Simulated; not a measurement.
# Ag(100) / 1 layer Ir(100) / Ag(100): resistance against film thickness, part 3 of 3

Wanted: interface resistance and thickness dependence for Ag(100) / 1 layer Ir(100) / Ag(100).

unnamed code; plane-wave DFT, PBE, PAW files; ballistic transport by layer matching (Landauer), zero bias.

So far. Step 6 (With 9 layers, k-mesh 13×13×1, film layers 9): The conductance of the junction is 4.1e14 S/m², 3.9 % under the 4.3e14 S/m² of the last finished run, within the error estimates, leads' steps apart, of 11 and 11 %. The estimate from the leads' steps, 16 %, is larger still.

### 8. With 3 layers

The same run once more with an input made wrong on purpose.

This step: plane-wave DFT, PBE, PAW files; ballistic transport by layer matching (Landauer), zero bias; changed: scf.mixing = {"algorithm": "broyden", "beta": 1.0, "ndim": 1, "preconditioner": "none"}, scf.max_iter = 50.

System of this step: Ag(100) / 3 layers Ir(100) / Ag(100). The cell holds 11 atoms: 8 Ag and 3 Ir. Cell: a = 2.889 Å, b = 2.889 Å, c = 21.526 Å, α = 86.2°, β = 86.2°, γ = 90.0°. It derives from Ag and Ir. Regions: lead, 8 atoms (8 Ag); films, 3 atoms (3 Ir). The structure is stacked along c, and the current runs across the ab planes.

Input file input.yaml:

```yaml
crystal:
  lattice:
    - [2.8893797293, 0.0, 0.0]
    - [0.0, 2.8893797293, 0.0]
    - [1.4446898646, 1.4446898646, 21.4292280009]
  atoms:
    - { symbol: Ag, position: [0.9761645637, 0.9761645637, 0.0476708727] }
    - { symbol: Ag, position: [0.428493691, 0.428493691, 0.1430126181] }
    - { symbol: Ag, position: [0.8808228183, 0.8808228183, 0.2383543635] }
    - { symbol: Ag, position: [0.3331519456, 0.3331519456, 0.3336961089] }
    - { symbol: Ir, position: [0.7895443395, 0.7895443395, 0.420911321] }
    - { symbol: Ir, position: [0.25, 0.25, 0.5] }
    - { symbol: Ir, position: [0.7104556605, 0.7104556605, 0.579088679] }
    - { symbol: Ag, position: [0.1668480544, 0.1668480544, 0.6663038911] }
    - { symbol: Ag, position: [0.6191771817, 0.6191771817, 0.7616456365] }
    - { symbol: Ag, position: [0.071506309, 0.071506309, 0.8569873819] }
    - { symbol: Ag, position: [0.5238354363, 0.5238354363, 0.9523291273] }
kpoints:
  mp_grid: { grid: [13, 13, 2] }
hamiltonian:
  xc: pbe
scf:
  occupations: { method: fermi_dirac, width: 0.1 }
  mixing: { algorithm: broyden, beta: 1.0, ndim: 1, preconditioner: none }
  max_iter: 50
output:
  transmission:
    leads: [[0, 1]]
    kmesh: [26, 26]
    e_range: [-0.27, 0.27]
    de: 0.036
  write_potential: true
  write_density: true
  volumetric_format: npy
```

Started as:

```bash
> dft run input.yaml --threads 4 --pin off --max-ram 8192MiB --backend cpu --events-out ev --progress --plain --runs-dir out
```

Numbers of over 12 decimals in the logs are rounded to 6 here.

What it wrote:

```text
Warning: crystal.symmetry: narrowed to the stabiliser of the k-point mesh — unitary ops 16 → 4; excluded 12 operations that carry a point of the 13×13×2 mesh (shift [0, 0, 0]) off the mesh (the run samples exactly the mesh kpoints.mp_grid names, as under crystal.symmetry.detect: false, and its converged state has the mesh's symmetry, not the crystal's; ε∞, the Born charges and the force constants of a linear response (`dielectric:` by the response, `phonons.method: dfpt`) are averaged over those of the crystal's operations that the state keeps within a tolerance, where `mesh_tensors`, `unaveraged_element` or `gamma_mean_max_change_ev_ang2` stands beside them; [rest of the remark cut]
Engine: dft, aarch64-unknown-linux-gnu
Pseudopotentials: kind: paw
Pseudopotential: Ag, paw, valence charge 19, recommended cutoff 420 eV (normal), Ag.paw
Pseudopotential: Ir, paw, valence charge 17, recommended cutoff 420 eV (normal), Ir.paw
Functional definition: PBE
  parameter kappa = 0.804
  parameter beta = 0.066725
  exchange = pbe_x(kappa = kappa, mu = beta*pi^2/3)
  correlation = pbe_c(beta = beta)
Crystal: 11 atoms, lattice volume = 178.902 Å³
Basis set: ecut = 420 eV, 3507 PW (Γ)
Bands: 122, of which v1, the nominal top of the filled ones, is band 102 counted from 1 (101 counted from 0)
Symmetry: 4 space group operations
k-points: 98 of 338
Non-local potential: Ag, projectors of the file, l = 0: 3, l = 1: 2, l = 2: 2, l = 3: 1
Non-local potential: Ir, projectors of the file, l = 0: 3, l = 1: 2, l = 2: 2, l = 3: 1
PAW form: soft (Blöchl's): semilocal exchange-correlation on the pseudo side does not see the compensation charge
PAW one-centre angular grid: Ag, 590 points (default); XC on 64 Gauss nodes
PAW one-centre angular grid: Ir, 590 points (default); XC on 64 Gauss nodes
Initial density: superposition of atomic densities (neutral atoms: chi_scale 0, normalization atom), corrected by the library's trained network
Initial wavefunctions: pseudopotential atomic-orbital guess
Functional: x = pbe(κ = 0.804, μ = 0.219515), c = pbe(β = 0.066725)
SCF iter   1: F=—  HF=-96529.512333 eV  |F-HF|=—  |Δ(HF+E_count)|=         —  Δρ=2.67e-2  dr2=3.06e1  ethr=1.77e-3  ⟨swp⟩=4.7  Hψ=35549  notcnv=0  defer=557
SCF iter   2: F=—  HF=-98571.016616 eV  |F-HF|=—  |Δ(HF+E_count)|=    2.04e3  Δρ=1.20e0  dr2=1.15e5  ethr=1.77e-3  ⟨swp⟩=33.3  Hψ=265068  notcnv=0  defer=1256  κ⁻¹=1.0e0(r=1)
SCF iter   3: F=—  HF=-96545.318385 eV  |F-HF|=—  |Δ(HF+E_count)|=    2.03e3  Δρ=1.69e-1  dr2=2.59e2  ethr=1.77e-3  ⟨swp⟩=17.4  Hψ=134362  notcnv=0  defer=761  κ⁻¹=1.0e0(r=1)
SCF iter   4: F=—  HF=-99469.213441 eV  |F-HF|=—  |Δ(HF+E_count)|=    2.92e3  Δρ=1.40e0  dr2=4.66e4  ethr=1.77e-3  ⟨swp⟩=30.0  Hψ=264959  notcnv=0  defer=1434  κ⁻¹=1.0e0(r=1)
SCF iter   5: F=—  HF=-98079.818594 eV  |F-HF|=—  |Δ(HF+E_count)|=    1.39e3  Δρ=7.82e-1  dr2=5.76e4  ethr=1.77e-3  ⟨swp⟩=25.3  Hψ=241913  notcnv=0  defer=1251  κ⁻¹=1.0e0(r=1)
SCF iter   6: F=—  HF=-215281.584618 eV  |F-HF|=—  |Δ(HF+E_count)|=    1.17e5  Δρ=4.36e0  dr2=7.69e5  ethr=1.77e-3  ⟨swp⟩=46.0  Hψ=733481  notcnv=6374  defer=1666  κ⁻¹=1.0e0(r=1)
SCF iter   7: F=—  HF=-156624.250396 eV  |F-HF|=—  |Δ(HF+E_count)|=    5.87e4  Δρ=2.73e0  dr2=2.52e5  ethr=1.77e-3  ⟨swp⟩=46.0  Hψ=740819  notcnv=8845  defer=1940  κ⁻¹=1.0e0(r=1)
SCF iter   8: F=—  HF=-803875.450609 eV  |F-HF|=—  |Δ(HF+E_count)|=    6.47e5  Δρ=4.91e0  dr2=1.30e6  ethr=1.77e-3  ⟨swp⟩=46.0  Hψ=877263  notcnv=10010  defer=1946  κ⁻¹=1.0e0(r=1)
SCF iter   9: F=—  HF=-217989.711249 eV  |F-HF|=—  |Δ(HF+E_count)|=    5.86e5  Δρ=4.54e0  dr2=4.03e5  ethr=1.77e-3  ⟨swp⟩=46.0  Hψ=606070  notcnv=1437  defer=1989  κ⁻¹=1.0e0(r=1)
SCF iter  10: F=—  HF=-886046.471360 eV  |F-HF|=—  |Δ(HF+E_count)|=    6.68e5  Δρ=5.78e0  dr2=1.37e6  ethr=1.77e-3  ⟨swp⟩=46.0  Hψ=777992  notcnv=9990  defer=1966  κ⁻¹=1.0e0(r=1)
WARN: SCF iteration 10: the Harris–Foulkes energy stands at -8.8605e5 eV, against -96529.5123 eV at iteration 1 (that of least residual so far), and has stood under the runaway watch's bar for 3 iterations running; the SCF is not ended for it (`scf.max_iter` in the input reference has the rule and what to try)
SCF iter  11: F=—  HF=-244974.301183 eV  |F-HF|=—  |Δ(HF+E_count)|=    6.41e5  Δρ=4.91e0  dr2=3.87e5  ethr=1.77e-3  ⟨swp⟩=46.0  Hψ=614805  notcnv=1200  defer=2021  κ⁻¹=1.0e0(r=1)
SCF iter  12: F=—  HF=-795370.849361 eV  |F-HF|=—  |Δ(HF+E_count)|=    5.50e5  Δρ=5.89e0  dr2=1.32e6  ethr=1.77e-3  ⟨swp⟩=46.0  Hψ=777774  notcnv=10037  defer=1914  κ⁻¹=1.0e0(r=1)
SCF iter  13: F=—  HF=-210624.185613 eV  |F-HF|=—  |Δ(HF+E_count)|=    5.85e5  Δρ=4.87e0  dr2=1.93e5  ethr=1.77e-3  ⟨swp⟩=46.0  Hψ=607629  notcnv=1132  defer=2010  κ⁻¹=1.0e0(r=1)
SCF iter  14: F=—  HF=-235169.301822 eV  |F-HF|=—  |Δ(HF+E_count)|=    2.45e4  Δρ=5.10e0  dr2=3.55e5  ethr=1.77e-3  ⟨swp⟩=46.0  Hψ=764171  notcnv=7626  defer=1882  κ⁻¹=1.0e0(r=1)
SCF iter  15: F=—  HF=-389085.663306 eV  |F-HF|=—  |Δ(HF+E_count)|=    1.54e5  Δρ=5.15e0  dr2=9.41e5  ethr=1.77e-3  ⟨swp⟩=46.0  Hψ=846104  notcnv=9321  defer=1975  κ⁻¹=1.0e0(r=1)
```

Wall time 10 min (4 threads of Arm Neoverse V2, shared host); peak memory 1.6 GiB.

Residual by cycle:

cycle, log10 residual and a bar from the least value:
```
        1        1.5 
        2        5.1 #######################
        4        4.7 #####################
        5        4.8 #####################
        6        5.9 ############################
        7        5.4 #########################
        9        5.6 ###########################
       10        6.1 ##############################
       11        5.6 ##########################
       12        6.1 ##############################
       14        5.5 ##########################
       15        6.0 #############################
```

The run was cut off at its time limit.

After 15 cycles the residual stands at 9.4e5.

The fault put into the input: mixing far too strong (scf.mixing).

### 9. Summary of results

| Quantity | Value |
| --- | --- |
| area resistance, 1 layer | 0.947 fΩ m² |
| area resistance, 3 layers | 0.708 fΩ m² |
| area resistance, 5 layers | 0.960 fΩ m² |
| area resistance, 7 layers | 1.17 fΩ m² |
| area resistance, 9 layers | 1.27 fΩ m² |

What this shows: The stack adds 0.95 fΩ m² with 1 layer and 1.3 fΩ m² with 9. From 3 to 9 layers it grows by 79 %, though no single step exceeds the two runs' error estimates together; nothing scatters inside a perfect film, so this is no ohmic growth. Atoms sit on ideal sites and aren't relaxed. Spin-orbit coupling is left out, which matters for Ir. The program's error estimates for the conductances, leads' steps apart, run from 6.9 to 11 %. Ir(100) is stretched by 6.4 % in plane to fit Ag(100).

[Logs are printed without paths, hosts, clocks, repeated set-up lines and the standing remarks that a program may print on its own settings, such as how far it seeks lower states.]

[Hosts, paths, dates, database ids (printed as entryN), source tags and the programs' standing remarks are cut or masked in the printed files.]
